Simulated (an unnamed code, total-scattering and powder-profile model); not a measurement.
# Reading a pair distribution function

The sample is crystalline BiMo. Simulated PDF in the usual small-box form: Gaussian pair peaks weighted by bi bj/⟨b⟩² (atomic numbers for X-rays), the baseline −4πρ₀r, resolution damping and a Fourier cut at Qmax. Settings: X-ray weights (bi = Z), Uiso Bi 0.0041, Mo 0.0052 Å², Qmax 20 Å⁻¹, Qdamp 0.06 Å⁻¹, Qbroad 0.01 Å⁻¹, δ₂ 0 Å², r up to 10.0 Å.

```
r (Å)  G (Å⁻²)
 0.90    -0.53
 1.00    -0.56
 1.20    -0.70
 1.30    -0.73
 1.40    -0.84
 1.60    -0.90
 1.70    -1.02
 1.80    -1.05
 2.00    -1.20
 2.10    -1.22
 2.20    -1.21
 2.40    -1.38
 2.50    -1.36
 2.60    -1.39
 2.70     0.28
 2.90     2.61
 3.00    -0.35
 3.10    -0.13
 3.30     3.70
 3.40     3.18
 3.50     3.83
 3.70    -0.52
 3.80    -2.29
 3.90    -2.00
 4.10    -2.54
 4.20    -2.22
 4.30    -2.12
 4.50    -0.43
 4.60    -1.23
 4.70    -2.77
 4.90     1.77
 5.00     2.15
 5.10    -0.12
 5.30    -3.01
 5.40    -0.07
 5.50     5.05
 5.60     7.26
 5.80     1.52
 5.90    -0.24
 6.00    -0.84
 6.20     0.59
 6.30    -0.31
 6.40    -1.59
 6.60    -1.42
 6.70    -3.16
 6.80    -3.12
 7.00     0.49
 7.10    -0.30
 7.20    -0.42
 7.40     1.16
 7.50    -0.44
 7.60    -2.90
 7.80     3.31
 7.90     6.21
 8.00     3.69
 8.20    -1.11
 8.30    -1.57
 8.40    -0.67
 8.50     0.27
 8.70    -2.72
 8.80    -0.30
 8.90     1.72
 9.10    -0.33
 9.20    -0.71
 9.30    -2.32
 9.50     1.19
 9.60     2.94
 9.70     0.74
 9.90    -0.99
10.00     1.58
```

**Question.** Assign the peaks at low r and give the coordination.

| maximum (Å) | G (Å⁻²) | heaviest pairs near it |
| --- | --- | --- |
| 2.84 | 3.4 | Bi–Mo 2.841 Å, 4 per Bi on average |
| 3.27 | 3.8 | Bi–Bi 3.257 Å, 4 per Bi on average; Mo–Mo 3.257 Å, 4 per Mo on average |
| 3.52 | 3.9 | Bi–Mo 3.556 Å, 4 per Bi on average; Bi–Bi 3.475 Å, 2 per Bi on average |

Weights bi bj/⟨b⟩² an atom pair: Bi–Bi 1.76, Bi–Mo 0.89, Mo–Mo 0.45.

Below the shortest distance G follows −4πρ₀r with ρ₀ = 0.0465 Å⁻³, a slope of -0.584 Å⁻³. The cut at Qmax adds ripples of period 2π/Qmax = 0.31 Å.

The structure:

Space group Cmmm (no. 65), a = 3.4752 Å, b = 5.5095 Å, c = 4.4965 Å.

```csv
site,atom,x,y,z
2c,Bi,1/2,0,1/2
2a,Mo,0,0,0
```

The structure is made up (other elements in a known structure type) and was relaxed with DFT (PBE) in that symmetry; it need not be stable.

The run (unnamed code, cell relaxation, PBE, BiMo, 2 atoms, k-mesh 9×9×5, cutoff 420 eV) took 15 s on 4 threads of Arm Neoverse N1, shared host.

[Logs are printed without paths, hosts, clocks, repeated set-up lines and the standing remarks that a program may print on its own settings, such as how far it seeks lower states.]

[A formula made up here can match a known compound.]
